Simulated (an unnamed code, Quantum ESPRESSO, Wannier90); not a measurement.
# straight chain of alternating Au and Cl, spacing 2.21 Å: Wannier functions and conductance, part 2 of 5

Aim: a Wannier model and the conductance steps that follow from it, for this wire: straight chain of alternating Au and Cl, spacing 2.21 Å.

Quantum ESPRESSO 7.5 and Wannier90 3.1.0; plane-wave DFT, PBE, GBRV ultrasoft pseudopotentials; cross-check by the unnamed code with PAW datasets.

So far. Step 2 (Self-consistent run): The run needed 11 iterations to bring the estimated error under 1e-07 Ry.

### 4. Neighbour list from wannier90 -pp

Level of this step: maximally localised Wannier functions and ballistic conductance; plane-wave DFT, PBE, GBRV ultrasoft pseudopotentials (Wannier90).

The .win file sets projections and windows: states in the frozen window are kept exactly, the outer window gives room to disentangle.

The input, wan.win:

```
num_wann = 10
num_bands = 25
num_iter = 200
num_print_cycles = 20
conv_tol = 1e-8
conv_window = 5
guiding_centres = true
dis_num_iter = 1500
dis_conv_tol = 1e-8
dis_win_min = -14.2267
dis_win_max = 5.7733
dis_froz_max = -1.7267
search_shells = 120
fermi_energy = -3.2267

transport = true
transport_mode = bulk
one_dim_axis = z
dist_cutoff = 17.61
dist_cutoff_mode = one_dim
tran_win_min = -4.0
tran_win_max = 2.0
tran_energy_step = 0.02

bands_plot = true
bands_num_points = 96
begin kpoint_path
G 0.0 0.0 0.0 Z 0.0 0.0 0.5
end kpoint_path

begin projections
Au:s;d
Cl:s;p
end projections

begin unit_cell_cart
ang
  8.0000000000 0.0000000000 0.0000000000
  0.0000000000 8.0000000000 0.0000000000
  0.0000000000 0.0000000000 4.4284000000
end unit_cell_cart

begin atoms_frac
  Au 0.0000000000 0.0000000000 0.0000000000
  Cl 0.0000000000 0.0000000000 0.5000000000
end atoms_frac

mp_grid = 1 1 8
begin kpoints
  0.0 0.0 0.0000000000
  0.0 0.0 0.1250000000
  0.0 0.0 0.2500000000
  0.0 0.0 0.3750000000
  0.0 0.0 0.5000000000
  0.0 0.0 0.6250000000
  0.0 0.0 0.7500000000
  0.0 0.0 0.8750000000
end kpoints
```

Launch:

```bash
$ OMP_NUM_THREADS=1 wannier90.x -pp wan > wan.pp.log
```

What it wrote:

```text
+---------------------------------------------------+
             |                                                   |
             |                   WANNIER90                       |
             |                                                   |
             +---------------------------------------------------+
             |                                                   |
             |        Welcome to the Maximally-Localized         |
             |        Generalized Wannier Functions code         |
             |                             |
             |                                                   |
             |                                                   |
             |  Wannier90 Developer Group:                       |
             |    Giovanni Pizzi    (EPFL)                       |
             |    Valerio Vitale    (Cambridge)                  |
             |    David Vanderbilt  (Rutgers University)         |
             |    Nicola Marzari    (EPFL)                       |
             |    Ivo Souza         (Universidad del Pais Vasco) |
             |    Arash A. Mostofi  (Imperial College London)    |
             |    Jonathan R. Yates (University of Oxford)       |
             |                                                   |
             |  For the full list of Wannier90 3.x authors,      |
             |  please check the code documentation and the      |
             |  README on the GitHub page of the code            |
             |                                                   |
             |                                                   |
             |  Please cite                                      |
             |                                                   |
             |  [ref] "Wannier90 as a community code:            |
             |        new features and applications",            |
             |        G. Pizzi et al., J. Phys. Cond. Matt. 32,  |
             |        165902 (2020).                             |
             |            |
             |                                                   |
             |  in any publications arising from the use of      |
             |  this code. For the method please cite            |
             |                                                   |
             |  [ref] "Maximally Localized Generalised Wannier   |
             |         Functions for Composite Energy Bands"     |
             |         N. Marzari and D. Vanderbilt              |
             |         Phys. Rev. B 56 12847 (1997)              |
             |                                                   |
             |  [ref] "Maximally Localized Wannier Functions     |
             |         for Entangled Energy Bands"               |
             |         I. Souza, N. Marzari and D. Vanderbilt    |
             |         Phys. Rev. B 65 035109 (2001)             |
             |                                                   |
             |                                                   |
             | Copyright (c) 1996-2020                           |
             |        The Wannier90 Developer Group and          |
             |        individual contributors                    |
             |                                                   |
             |      Release: 3.1.0        5th March    2020      |
             |                                                   |
             | This program is free software; you can            |
             | redistribute it and/or modify it under the terms  |
             | of the GNU General Public License as published by |
             | the Free Software Foundation; either version 2 of |
             | the License, or (at your option) any later version|
             |                                                   |
             | This program is distributed in the hope that it   |
             | will be useful, but WITHOUT ANY WARRANTY; without |
             | even the implied warranty of MERCHANTABILITY or   |
             | FITNESS FOR A PARTICULAR PURPOSE. See the GNU     |
             | General Public License for more details.          |
             |                                                   |
             | You should have received a copy of the GNU General|
             | Public License along with this program; if not,   |
             | write to the Free Software Foundation, Inc.,      |
             | 675 Mass Ave, Cambridge, MA 02139, USA.           |
             |                                                   |
             +---------------------------------------------------+
[date or host left out]
             +---------------------------------------------------+

 ******************************************************************************
 * -> Using CODATA 2006 constant values                                       *
 *    (                      *
 * -> Using Bohr value from CODATA                                            *
 ******************************************************************************

 Running in serial (with parallel executable)

                                    ------
                                    SYSTEM
                                    ------

                              Lattice Vectors (Ang)
                    a_1     8.000000   0.000000   0.000000
                    a_2     0.000000   8.000000   0.000000
                    a_3     0.000000   0.000000   4.428400

                   Unit Cell Volume:     283.41760  (Ang^3)

                        Reciprocal-Space Vectors (Ang^-1)
                    b_1     0.785398   0.000000   0.000000
                    b_2     0.000000   0.785398   0.000000
                    b_3     0.000000   0.000000   1.418839

 *----------------------------------------------------------------------------*
 |   Site       Fractional Coordinate          Cartesian Coordinate (Ang)     |
 +----------------------------------------------------------------------------+
 | Au   1   0.00000   0.00000   0.00000   |    0.00000   0.00000   0.00000    |
 | Cl   1   0.00000   0.00000   0.50000   |    0.00000   0.00000   2.21420    |
 *----------------------------------------------------------------------------*
                                ------------
                                K-POINT GRID
                                ------------

             Grid size =  1 x  1 x  8      Total points =    8

 *---------------------------------- MAIN ------------------------------------*
 |  Number of Wannier Functions               :                10             |
[...]
|  Write on-site energies <0n|H|0n> to file  :                 F             |
 |  Use guiding centre to control phases      :                 T             |
 |  Use phases for initial projections        :                 F             |
 |  Iterations before starting guiding centres:                 0             |
 |  Iterations between using guiding centres  :                 1             |
 *----------------------------------------------------------------------------*
 *------------------------------- DISENTANGLE --------------------------------*
 |  Using band disentanglement                :                 T             |
 |  Total number of iterations                :              1500             |
 |  Mixing ratio                              :             0.500             |
 |  Convergence tolerence                     :         1.000E-08             |
 |  Convergence window                        :                 3             |
 *----------------------------------------------------------------------------*
 *-------------------------------- PLOTTING ----------------------------------*
 |  Plotting interpolated bandstructure       :                 T             |
 |   Number of K-path sections                :                 1             |
 |   Divisions along first K-path section     :                96             |
 |   Output format                            :           gnuplot             |
 |   Output mode                              :               s-k             |
 *----------------------------------------------------------------------------*
 |   K-space path sections:                                                   |
 |    From: G       0.000  0.000  0.000     To: Z       0.000  0.000  0.500   |
 *----------------------------------------------------------------------------*
 *------------------------------- TRANSPORT ----------------------------------*
 |  Transport mode                            :              bulk             |
 |   Hamiltonian from external files          :                 F             |
 |   System extended in                       :                 z             |
 |   Centre of the unit cell to which WF are translated (fract. coords):      |
 |                                       0.000000,    0.000000,    0.000000   |
 |  Fermi energy (eV)                         :            -3.227             |
 *----------------------------------------------------------------------------*

 *---------------------------------- K-MESH ----------------------------------*
 +----------------------------------------------------------------------------+
 |                    Distance to Nearest-Neighbour Shells                    |
 |                    ------------------------------------                    |
 |          Shell             Distance (Ang^-1)          Multiplicity         |
 |          -----             -----------------          ------------         |
 |             1                   0.177355                      2            |
 |             2                   0.354710                      2            |
 |             3                   0.532065                      2            |
 |             4                   0.709419                      2            |
 |             5                   0.785398                      4            |
 |             6                   0.805174                      8            |
 |             7                   0.861783                      8            |
 |             8                   0.886774                      2            |
 |             9                   0.948653                      8            |
 |            10                   1.058360                      8            |
 |            11                   1.064129                      2            |
 |            12                   1.110721                      4            |
 |            13                   1.124791                      8            |
 |            14                   1.165984                      8            |
 |            15                   1.184575                      8            |
 |            16                   1.231582                      8            |
[...]
|           113                   2.944361                      8            |
 |           114                   2.949089                      8            |
 |           115                   2.952344                     16            |
 |           116                   2.956489                      8            |
 |           117                   2.967393                     16            |
 |           118                   3.015032                      2            |
 |           119                   3.025132                     16            |
 |           120                   3.041279                     16            |
 +----------------------------------------------------------------------------+
 | The b-vectors are chosen automatically                                     |
 | The following shells are used:   1,  5                                     |
 +----------------------------------------------------------------------------+
 |                        Shell   # Nearest-Neighbours                        |
 |                        -----   --------------------                        |
 |                          1               2                                 |
 |                          5               4                                 |
 +----------------------------------------------------------------------------+
 | Completeness relation is fully satisfied [Eq. (B1), PRB 56, 12847 (1997)]  |
 +----------------------------------------------------------------------------+
 |                  b_k Vectors (Ang^-1) and Weights (Ang^2)                  |
 |                  ----------------------------------------                  |
 |            No.         b_k(x)      b_k(y)      b_k(z)        w_b           |
 |            ---        --------------------------------     --------        |
 |             1         0.000000    0.000000    0.177355    15.895856        |
 |             2         0.000000    0.000000   -0.177355    15.895856        |
 |             3         0.785398    0.000000    0.000000     0.810569        |
 |             4         0.000000    0.785398    0.000000     0.810569        |
 |             5         0.000000   -0.785398    0.000000     0.810569        |
 |             6        -0.785398    0.000000    0.000000     0.810569        |
 +----------------------------------------------------------------------------+
 |                           b_k Directions (Ang^-1)                          |
 |                           -----------------------                          |
 |            No.           x           y           z                         |
 |            ---        --------------------------------                     |
 |             1         0.000000    0.000000    0.177355                     |
 |             2         0.785398    0.000000    0.000000                     |
 |             3         0.000000    0.785398    0.000000                     |
 +----------------------------------------------------------------------------+

 *============================================================================*

 Starting a new Wannier90 calculation ...

 Exiting... wan.nnkp written.
```

### 5. Overlaps and projections

pw2wannier90.x computes the overlaps between neighbouring k-points and the projections.

The input, wan.p2w.in:

```
&inputpp
  prefix = 'nscf'
  outdir = './out'
  seedname = 'wan'
  write_mmn = .true.
  write_amn = .true.
  write_unk = .false.
/
```

Launch:

```bash
$ OMP_NUM_THREADS=1 mpirun -n 2 pw2wannier90.x -in wan.p2w.in > wan.p2w.out
```

What it wrote:

```text
[banner, memory and clock lines left out]
Program PW2WANNIER v.7.5 starts

          URL

     Reading nscf_save data

     ./out/nscf.save/

     IMPORTANT: XC functional enforced from input :
     Exchange-correlation= PBE
                           (   1   4   3   4   0   0   0)
     Any further DFT definition will be discarded
     Please, verify this is what you really want

     Check: negative core charge=   -0.000001

     negative rho (up, down):  1.482E-02 0.000E+00
     Reading collected, re-writing distributed wavefunctions

      Spin CASE ( default = unpolarized )

  Wannier mode is: standalone

  -----------------
  *** Reading nnkp
  -----------------

  Checking info from wannier.nnkp file

  - Real lattice is ok
  - Reciprocal lattice is ok
  - K-points are ok
  - Number of wannier functions is ok ( 10)
  - All guiding functions are given

  Projections:
    0.000000    0.000000    0.000000  0  1  1    1.000000
    0.000000    0.000000    0.000000  2  1  1    1.000000
    0.000000    0.000000    0.000000  2  2  1    1.000000
    0.000000    0.000000    0.000000  2  3  1    1.000000
    0.000000    0.000000    0.000000  2  4  1    1.000000
    0.000000    0.000000    0.000000  2  5  1    1.000000
    0.000000    0.000000    0.276775  0  1  1    1.000000
    0.000000    0.000000    0.276775  1  1  1    1.000000
    0.000000    0.000000    0.276775  1  2  1    1.000000
    0.000000    0.000000    0.276775  1  3  1    1.000000

  Reading data about k-point neighbours

  All neighbours are found

  Opening pp-files

  *** Compute  A projections

  Number of local k points =        8
       1       2       3       4       5       6       7       8
  AMN calculated

  ---------------
  *** Compute  M
  ---------------

  Number of local k points =        8
       1       2       3       4       5       6       7       8
  MMN calculated

  *** Orbital terms are not computed

  *** SHC terms are not computed

  ----------------
  *** Write bands
  ----------------

  *** Plot info is not printed

  *** Parity info is not printed

  ------------
  *** Stop pp
  ------------

     Internal routines:
```

(Part 2 of 5 ends here.)

[Logs are printed without paths, hosts, clocks, repeated set-up lines and the standing remarks that a program may print on its own settings, such as how far it seeks lower states.]

[Hosts, paths, dates, database ids (printed as entryN), source tags and the programs' standing remarks are cut or masked in the printed files.]

[Maps of the electrostatic potential energy from the unnamed code leave out the sawtooth potential of an applied field or a dipole correction, so their vacuum need not be flat; planar profiles and work functions include it.]
